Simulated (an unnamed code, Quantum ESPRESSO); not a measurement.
# 1T-BiSCl, 1 layer: capacitance across a vacuum gap, part 2 of 5

How does the Fermi level of 1T-BiSCl, 1 layer move as charge is added against a counter-electrode?

Quantum ESPRESSO 7.5; plane-wave DFT, PBE, GBRV ultrasoft pseudopotentials; geometry by the unnamed code with PAW datasets.

So far: Set-up; Geometry from the unnamed code.

## (3) SCF with pw.x: charge -0.0432 e

ESM with bc3 puts vacuum below and a metal electrode at the cell's upper end, z = c/2, which holds the counter charge and sets the zero of potential. tot_charge counts missing electrons, so a negative value adds electrons. The energies and forces that the log prints for charged cells are not used here.

Level of this step: plane-wave DFT, PBE, GBRV ultrasoft pseudopotentials (Quantum ESPRESSO 7.5).

Contents of q0.in:

```
&control
  prefix = 'q0'
  outdir = './out'
  pseudo_dir = './pseudo'
  calculation = 'scf'
  tprnfor = .true.
/
&system
  ibrav = 0
  nat = 3
  ntyp = 3
  ecutwfc = 40
  ecutrho = 200
  occupations = 'smearing'
  smearing = 'fd'
  degauss = 0.004
  assume_isolated = 'esm'
  esm_bc = 'bc3'
  tot_charge = -0.0432
/
&electrons
  conv_thr = 1e-08
  mixing_beta = 0.4
  electron_maxstep = 120
  mixing_mode = 'local-TF'
/
ATOMIC_SPECIES
  Cl  35.4500  cl_pbe_v1.4.uspp.F.UPF
  Bi  208.9804  bi_pbe_v1.uspp.F.UPF
  S   32.0600  s_pbe_v1.4.uspp.F.UPF
CELL_PARAMETERS angstrom
  4.07420961645554 0.00000000000000 0.00000000000000
  -2.03710480822777 3.52836902819335 -0.00000000000000
  0.00000000000000 -0.00000000000000 18.80923411790000
ATOMIC_POSITIONS crystal
  Cl  0.666666666667 0.333333333333 0.075064977460
  Bi  0.000000000000 0.000000000000 0.168490556555
  S   0.333333333333 0.666666666667 0.243927277216
K_POINTS automatic
  24 24 1 0 0 0
```

Run with:

```console
OMP_NUM_THREADS=1 mpirun -n 4 pw.x -nk 4 -in q0.in > q0.out
```

What it wrote:

```text
Program PWSCF v.7.5 starts
[citation notice left out]

     Parallel version (MPI & OpenMP), running on       4 processor cores
     Number of MPI processes:                 4
     Threads/MPI process:                     1

     MPI processes distributed on     1 nodes
[...]
Current dimensions of program PWSCF are:
     Max number of different atomic species (ntypx) = 10
     Max number of k-points (npk) =  40000
     Max angular momentum in pseudopotentials (lmaxx) =  4
     Message from routine setup:
     using ibrav=0 with symmetry is DISCOURAGED, use correct ibrav instead

     K-points division:     npool     =       4
     Subspace diagonalization in iterative solution of the eigenvalue problem:
     a serial algorithm will be used

     G-vector sticks info
     --------------------
     sticks:   dense  smooth     PW     G-vecs:    dense   smooth      PW
     Sum         823     649    199                87215    62447   10091

     Using Slab Decomposition

     bravais-lattice index     =            0
     lattice parameter (alat)  =       7.6991  a.u.
     unit-cell volume          =    1824.6732 (a.u.)^3
     number of atoms/cell      =            3
     number of atomic types    =            3
     number of electrons       =        28.04
     number of Kohn-Sham states=           18
     kinetic-energy cutoff     =      40.0000  Ry
     charge density cutoff     =     200.0000  Ry
     scf convergence threshold =      1.0E-08
     mixing beta               =       0.4000
     number of iterations used =            8  local-TF  mixing
     Exchange-correlation=  SLA  PW   PBX  PBC
                           (   1   4   3   4   0   0   0)

     Effective Screening Medium Method
     =================================
     Boundary Conditions: Vacuum-Slab-Metal
     total charge in unit cell        =  -0.0432
     grid points for fit at edges     =        4

     celldm(1)=   7.699140  celldm(2)=   0.000000  celldm(3)=   0.000000
     celldm(4)=   0.000000  celldm(5)=   0.000000  celldm(6)=   0.000000

     crystal axes: (cart. coord. in units of alat)
               a(1) = (   1.000000   0.000000   0.000000 )
               a(2) = (  -0.500000   0.866025  -0.000000 )
               a(3) = (   0.000000  -0.000000   4.616658 )

     reciprocal axes: (cart. coord. in units 2 pi/alat)
               b(1) = (  1.000000  0.577350  0.000000 )
               b(2) = ( -0.000000  1.154701  0.000000 )
               b(3) = ( -0.000000  0.000000  0.216607 )

     PseudoPot. # 1 for Cl read from file:
     ./pseudo/cl_pbe_v1.4.uspp.F.UPF
     Pseudo is Ultrasoft + core correction, Zval =  7.0
     Generated by new atomic code, or converted to UPF format
     Using radial grid of  909 points,  6 beta functions with:
                l(1) =   0
                l(2) =   0
                l(3) =   1
                l(4) =   1
                l(5) =   2
                l(6) =   2
     Q(r) pseudized with  8 coefficients,  rinner =    1.300   1.300   1.300
                                                       1.300   1.300

     PseudoPot. # 2 for Bi read from file:
     ./pseudo/bi_pbe_v1.uspp.F.UPF
     Pseudo is Ultrasoft + core correction, Zval = 15.0
     Generated by new atomic code, or converted to UPF format
     Using radial grid of  899 points,  6 beta functions with:
                l(1) =   0
                l(2) =   0
                l(3) =   1
                l(4) =   1
                l(5) =   2
                l(6) =   2
     Q(r) pseudized with  6 coefficients,  rinner =    1.000   1.000   1.000
                                                       1.000   1.000

     PseudoPot. # 3 for S  read from file:
     ./pseudo/s_pbe_v1.4.uspp.F.UPF
     Pseudo is Ultrasoft + core correction, Zval =  6.0
     Generated by new atomic code, or converted to UPF format
     Using radial grid of  907 points,  6 beta functions with:
                l(1) =   0
                l(2) =   0
                l(3) =   1
                l(4) =   1
                l(5) =   2
                l(6) =   2
     Q(r) pseudized with  8 coefficients,  rinner =    1.300   1.300   1.300
                                                       1.300   1.300

     atomic species   valence    mass     pseudopotential
     Cl                7.00    35.45000     Cl( 1.00)
     Bi               15.00   208.98040     Bi( 1.00)
     S                 6.00    32.06000     S ( 1.00)

      6 Sym. Ops. (no inversion) found

   Cartesian axes

     site n.     atom                  positions (alat units)
         1        Cl     tau(   1) = (   0.5000000   0.2886751   0.3465494  )
         2        Bi     tau(   2) = (   0.0000000   0.0000000   0.7778633  )
         3        S      tau(   3) = (  -0.0000000   0.5773503   1.1261289  )

     number of k points=    61  Fermi-Dirac smearing, width (Ry)=  0.0040
                       cart. coord. in units 2pi/alat
        k(    1) = (   0.0000000   0.0000000   0.0000000), wk =   0.0034722
        k(    2) = (   0.0000000   0.0481125   0.0000000), wk =   0.0208333
        k(    3) = (   0.0000000   0.0962250   0.0000000), wk =   0.0208333
        k(    4) = (   0.0000000   0.1443376   0.0000000), wk =   0.0208333
        k(    5) = (   0.0000000   0.1924501   0.0000000), wk =   0.0208333
        k(    6) = (   0.0000000   0.2405626   0.0000000), wk =   0.0208333
        k(    7) = (   0.0000000   0.2886751   0.0000000), wk =   0.0208333
        k(    8) = (   0.0000000   0.3367877   0.0000000), wk =   0.0208333
        k(    9) = (   0.0000000   0.3849002   0.0000000), wk =   0.0208333
        k(   10) = (   0.0000000   0.4330127   0.0000000), wk =   0.0208333
[...]
k(   61) = (   0.3333333   0.5773503   0.0000000), wk =   0.0069444

     Dense  grid:    87215 G-vectors     FFT dimensions: (  36,  36, 162)

     Smooth grid:    62447 G-vectors     FFT dimensions: (  32,  32, 144)

     Check: negative core charge=   -0.000004

     Initial potential from superposition of free atoms

     starting charge      26.9999, renormalised to      28.0432

     negative rho (up, down):  6.487E-02 0.000E+00
     Starting wfcs are   17 randomized atomic wfcs +    1 random wfcs

     Self-consistent Calculation

     iteration #  1     ecut=    40.00 Ry     beta= 0.40
     Davidson diagonalization with overlap
[...]
total energy              =    -242.81684621 Ry
     estimated scf accuracy    <       0.00086541 Ry

     iteration #  9     ecut=    40.00 Ry     beta= 0.40
[...]
c_bands:  1 eigenvalues not converged
     c_bands:  1 eigenvalues not converged
     c_bands:  1 eigenvalues not converged
     c_bands:  1 eigenvalues not converged
     c_bands:  1 eigenvalues not converged
     c_bands:  1 eigenvalues not converged
     c_bands:  1 eigenvalues not converged
     c_bands:  1 eigenvalues not converged
     c_bands:  1 eigenvalues not converged
     c_bands:  1 eigenvalues not converged
     c_bands:  1 eigenvalues not converged
     c_bands:  1 eigenvalues not converged
     c_bands:  1 eigenvalues not converged
     c_bands:  1 eigenvalues not converged
[...]
negative rho (up, down):  7.018E-02 0.000E+00

[...]
total energy              =    -242.81789773 Ry
     estimated scf accuracy    <       0.00048156 Ry

     iteration # 10     ecut=    40.00 Ry     beta= 0.40
[...]
negative rho (up, down):  6.751E-02 0.000E+00

[...]
total energy              =    -242.81814798 Ry
     estimated scf accuracy    <       0.00033107 Ry

     iteration # 11     ecut=    40.00 Ry     beta= 0.40
[...]
c_bands:  1 eigenvalues not converged
     c_bands:  1 eigenvalues not converged
     c_bands:  1 eigenvalues not converged
     c_bands:  1 eigenvalues not converged
     c_bands:  1 eigenvalues not converged
     c_bands:  1 eigenvalues not converged
     c_bands:  1 eigenvalues not converged
     c_bands:  1 eigenvalues not converged
     c_bands:  1 eigenvalues not converged
     c_bands:  1 eigenvalues not converged
     c_bands:  1 eigenvalues not converged
[...]
negative rho (up, down):  6.679E-02 0.000E+00

[...]
total energy              =    -242.81767425 Ry
     estimated scf accuracy    <       0.00033715 Ry

     iteration # 12     ecut=    40.00 Ry     beta= 0.40
[...]
negative rho (up, down):  6.596E-02 0.000E+00

[...]
total energy              =    -242.81712000 Ry
     estimated scf accuracy    <       0.00022197 Ry

     iteration # 13     ecut=    40.00 Ry     beta= 0.40
[...]
negative rho (up, down):  6.483E-02 0.000E+00

[...]
total energy              =    -242.81683139 Ry
     estimated scf accuracy    <       0.00012978 Ry

     iteration # 14     ecut=    40.00 Ry     beta= 0.40
[...]
c_bands:  1 eigenvalues not converged
[...]
negative rho (up, down):  6.197E-02 0.000E+00

[...]
total energy              =    -242.81689199 Ry
     estimated scf accuracy    <       0.00008731 Ry

[...]
iteration # 17     ecut=    40.00 Ry     beta= 0.40
[...]
negative rho (up, down):  6.153E-02 0.000E+00

[...]
total energy              =    -242.81659374 Ry
     estimated scf accuracy    <       0.00000361 Ry

     iteration # 18     ecut=    40.00 Ry     beta= 0.40
[...]
c_bands:  1 eigenvalues not converged
[...]
negative rho (up, down):  6.153E-02 0.000E+00

[...]
total energy              =    -242.81679697 Ry
     estimated scf accuracy    <       0.00000108 Ry

     iteration # 19     ecut=    40.00 Ry     beta= 0.40
[...]
c_bands:  1 eigenvalues not converged
[...]
negative rho (up, down):  6.139E-02 0.000E+00

[...]
total energy              =    -242.81682533 Ry
     estimated scf accuracy    <       0.00000071 Ry

     iteration # 20     ecut=    40.00 Ry     beta= 0.40
[...]
negative rho (up, down):  6.138E-02 0.000E+00

[...]
total energy              =    -242.81675980 Ry
     estimated scf accuracy    <       0.00000017 Ry

     iteration # 21     ecut=    40.00 Ry     beta= 0.40
[...]
negative rho (up, down):  6.139E-02 0.000E+00

[...]
total energy              =    -242.81675261 Ry
     estimated scf accuracy    <       0.00000004 Ry

     iteration # 22     ecut=    40.00 Ry     beta= 0.40
[...]
negative rho (up, down):  6.137E-02 0.000E+00

[...]
total energy              =    -242.81674478 Ry
     estimated scf accuracy    <       0.00000006 Ry

     iteration # 23     ecut=    40.00 Ry     beta= 0.40
[...]
negative rho (up, down):  6.137E-02 0.000E+00

[...]
total energy              =    -242.81674397 Ry
     estimated scf accuracy    <       0.00000002 Ry

     iteration # 24     ecut=    40.00 Ry     beta= 0.40
[...]
negative rho (up, down):  6.140E-02 0.000E+00

[...]
End of self-consistent calculation

          k = 0.0000 0.0000 0.0000 (  7865 PWs)   bands (ev):

   -26.8717 -26.8717 -26.8685 -26.8500 -26.8500 -18.9101 -17.0748 -12.5192
    -6.3757  -6.3559  -6.3559  -5.5815  -5.5815  -5.0006  -2.8303  -1.3279
    -1.3278   0.6932

          k = 0.0000 0.0481 0.0000 (  7831 PWs)   bands (ev):

   -26.8719 -26.8711 -26.8681 -26.8503 -26.8500 -18.9018 -17.0638 -12.5360
    -6.4893  -6.3756  -6.3078  -5.6643  -5.5873  -4.9342  -2.7590  -1.3480
    -1.3002   0.7189

          k = 0.0000 0.0962 0.0000 (  7829 PWs)   bands (ev):

   -26.8726 -26.8695 -26.8670 -26.8513 -26.8502 -18.8775 -17.0307 -12.5866
    -6.6738  -6.4325  -6.3275  -5.8069  -5.6040  -4.8164  -2.5734  -1.3844
    -1.2216   0.7908

          k = 0.0000 0.1443 0.0000 (  7807 PWs)   bands (ev):

   -26.8739 -26.8669 -26.8651 -26.8530 -26.8505 -18.8383 -16.9760 -12.6716
    -6.9110  -6.5201  -6.4343  -5.8927  -5.6294  -4.7264  -2.3473  -1.3728
    -1.1031   0.8969

          k = 0.0000 0.1925 0.0000 (  7799 PWs)   bands (ev):

   -26.8756 -26.8635 -26.8628 -26.8550 -26.8509 -18.7866 -16.9000 -12.7912
    -7.1806  -6.6294  -6.5884  -5.9160  -5.6605  -4.6937  -2.1669  -1.2433
    -0.9606   1.0346

          k = 0.0000 0.2406 0.0000 (  7787 PWs)   bands (ev):

   -26.8779 -26.8607 -26.8596 -26.8566 -26.8513 -18.7252 -16.8038 -12.9443
    -7.4570  -6.7504  -6.7415  -5.9105  -5.6950  -4.7246  -2.0577  -0.9974
    -0.8107   1.1990

[...]
the Fermi energy is    -2.6123 ev

!    total energy              =    -242.81674496 Ry
     estimated scf accuracy    <          7.8E-09 Ry
     smearing contrib. (-TS)   =      -0.00015671 Ry
     internal energy E=F+TS    =    -242.81658825 Ry

     The total energy is F=E-TS. E is the sum of the following terms:
     one-electron contribution =   -4181.04700665 Ry
     hartree contribution      =    2094.22543719 Ry
     xc contribution           =     -82.44657603 Ry
     ewald contribution        =    1926.45155724 Ry

     convergence has been achieved in  24 iterations

     negative rho (up, down):  6.140E-02 0.000E+00

     Forces acting on atoms (cartesian axes, Ry/au):

     atom    1 type  1   force =     0.00000000    0.00000000    0.00248562
     atom    2 type  2   force =     0.00000000    0.00000000   -0.00326893
     atom    3 type  3   force =     0.00000000    0.00000000    0.00118244

     Total force =     0.004273     Total SCF correction =     0.000290

[...]
=------------------------------------------------------------------------------=
   JOB DONE.
=------------------------------------------------------------------------------=
[...]
```

This step gave:

| Property | Result |
| --- | --- |
| Fermi energy | -2.612 eV |
| vacuum line at the lower end of the cell, over the Fermi level | 5.042 eV |
| slope of the potential above | -0.5424 eV/Å |
| vacuum line at the upper end of the cell, over the Fermi level | 2.613 eV |

Electrostatic potential energy of an electron; zero at the Fermi level. Table of potential energy, planar mean by z:

z (Å), potential energy, planar mean (eV) and a bar from the least value:
```
     -9.0        5.0 ##############################
     -8.5        5.0 ##############################
     -8.0        5.0 ##############################
     -7.5        5.0 ##############################
     -7.0        5.0 ##############################
     -6.5        5.0 ##############################
     -6.0        5.0 ##############################
     -5.5        5.0 ##############################
     -5.0        5.0 ##############################
     -4.5        5.0 ##############################
     -4.0        5.0 ##############################
     -3.5        5.0 ##############################
     -3.0        5.0 ##############################
     -2.5        5.0 ##############################
     -2.0        5.0 ##############################
     -1.5        5.0 ##############################
     -1.0        5.0 ##############################
     -0.5        5.0 ##############################
      0.0        4.8 ##############################
      0.5        3.5 ############################
      1.0       -2.6 ##################
      1.5       -8.3 #########
      2.0       -2.5 ##################
      2.5       -5.7 #############
      3.0      -14.2 
      3.5      -12.5 ###
      4.0       -6.6 ############
      4.5       -8.4 #########
      5.0       -3.4 #################
      5.5        2.6 ##########################
      6.0        4.0 ############################
      6.5        4.1 ############################
      7.0        3.9 ############################
      7.5        3.6 ############################
      8.0        3.4 ###########################
      8.5        3.1 ###########################
      9.0        2.8 ###########################
```

The run needed 24 iterations to bring the estimated error under 1e-08 Ry.

Inside the slab this potential holds the local part of the pseudopotentials, which can be repulsive at the nuclei; only its value in the vacuum has a meaning of its own.

Gauss's law asks for a slope of 180.95 q/A = -0.544 eV/Å in the gap; the run gives -0.542.

(Continued in part 3 of 5.)

[Logs are printed without paths, hosts, clocks, repeated set-up lines and the standing remarks that a program may print on its own settings, such as how far it seeks lower states.]

[Hosts, paths, dates, database ids (printed as entryN), source tags and the programs' standing remarks are cut or masked in the printed files.]

[Maps of the electrostatic potential energy from the unnamed code leave out the sawtooth potential of an applied field or a dipole correction, so their vacuum need not be flat; planar profiles and work functions include it.]
